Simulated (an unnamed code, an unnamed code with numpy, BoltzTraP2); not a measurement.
# KCuBr2 (invented, alpha-NaFeO2 type): Seebeck coefficient, 300 K against p-type doping, fitted and tested on a withheld row

System: KCuBr2 (invented, alpha-NaFeO2 type), 1 K, 1 Cu and 2 Br in the cell, space group R-3m. Cell as run: a = 7.340, b = 7.340, c = 7.340 Å, angles 32.2, 32.2, 32.2°, 4 atoms. From the study “Band extrema and thermoelectric coefficients of KCuBr2 (invented, alpha-NaFeO2 type)”.

Method: DFT PBEsol, scalar-relativistic, plane waves, PAW (unnamed code). Settings shared by all rows: cutoff 420 eV. Semilocal functionals usually give gaps that are too small, and light masses that are too light along with them. Spin–orbit coupling is left out, which can shift and split bands of the heavier elements. The structure was built on a prototype and is not known to exist; its stability against other structures was not tested.

Boltzmann transport in rigid bands with a constant relaxation time, without phonon drag. Mean of the diagonal.

Computed values, one withheld:

```tsv
p-type doping (cm⁻³)	Seebeck coefficient, 300 K (μV/K)
1.000e17	921.8
1.000e18	?
3.000e18	628.8
1.000e19	525.4
3.000e19	431.7
1.000e20	331.3
3.000e20	245.1
1.000e21	163.2
```

**Question.** What Seebeck coefficient, 300 K should the row at p-type doping = 1.000e18 cm⁻³ hold? Fit a suitable law to the other rows.

**Law.** For a non-degenerate semiconductor the Seebeck coefficient moves by (k/e) ln 10 = 198 μV/K for each decade of carriers, a straight line in log10 n. Only rows with |S| over 200 μV/K (a picked bound, near the onset of degeneracy) and past any maximum of |S| are used. In symbols, S = c0 + c1 log10 n, with Seebeck coefficient, 300 K in μV/K.

**Fit.** Least squares on 6 rows: the means are 19.0718 for log10 n and 514.017 for the value; the sums about the means are Sxx = 7.65163 and Sxy = -1494.77. So c1 = Sxy/Sxx = -195.353 and c0 = 514.017 − c1 × 19.0718 = 4239.76.

```tsv
p-type doping (cm⁻³)	log10 n	computed	fit	computed − fit
1.000e17	17	921.8	918.76	3.04
3.000e18	18.477	628.8	630.22	-1.42
1.000e19	19	525.4	528.05	-2.65
3.000e19	19.477	431.7	434.87	-3.17
1.000e20	20	331.3	332.70	-1.40
3.000e20	20.477	245.1	239.52	5.58
```

The slope is -195 μV/K a decade, 98 % of the non-degenerate 198.

**Prediction.** At p-type doping = 1.000e18 cm⁻³, log10 n = 18, so the law predicts 723.41 μV/K. The computed value is 723.4 μV/K, within one unit of its last digit of the prediction. The row lies between fitted rows, so this is an interpolation. The miss is of the size of the rounding of the printed values.

Measured cost of this study's runs, whether or not they are used above (unnamed code, PBEsol, KCuBr2, 4 atoms, cutoff 420 eV), all on 2 threads of Intel Xeon 6975P-C (Granite Rapids), shared host:

| run | k-mesh | dense mesh | runs | wall time |
| --- | --- | --- | --- | --- |
| SCF | 6×6×6 | – | 1 | 1.5 s |
| cell relaxation | 6×6×6 | – | 1 | 11 s |
| cell relaxation | 9×9×9 | – | 2 | 9.3 to 9.5 s each |
| SCF, dense-mesh levels and bands, from a saved state | 9×9×9 | 18×18×18 | 1 | 16 s |
| SCF and states at listed k-points, from a saved state | 9×9×9 | – | 1 | 6.4 s |

[Launcher and loader lines and one remark on files are left out of these logs.]

[Logs are printed without paths, hosts, clocks, repeated set-up lines and the standing remarks that a program may print on its own settings, such as how far it seeks lower states.]

[Hosts, paths, dates, database ids (printed as entryN), source tags and the programs' standing remarks are cut or masked in the printed files.]
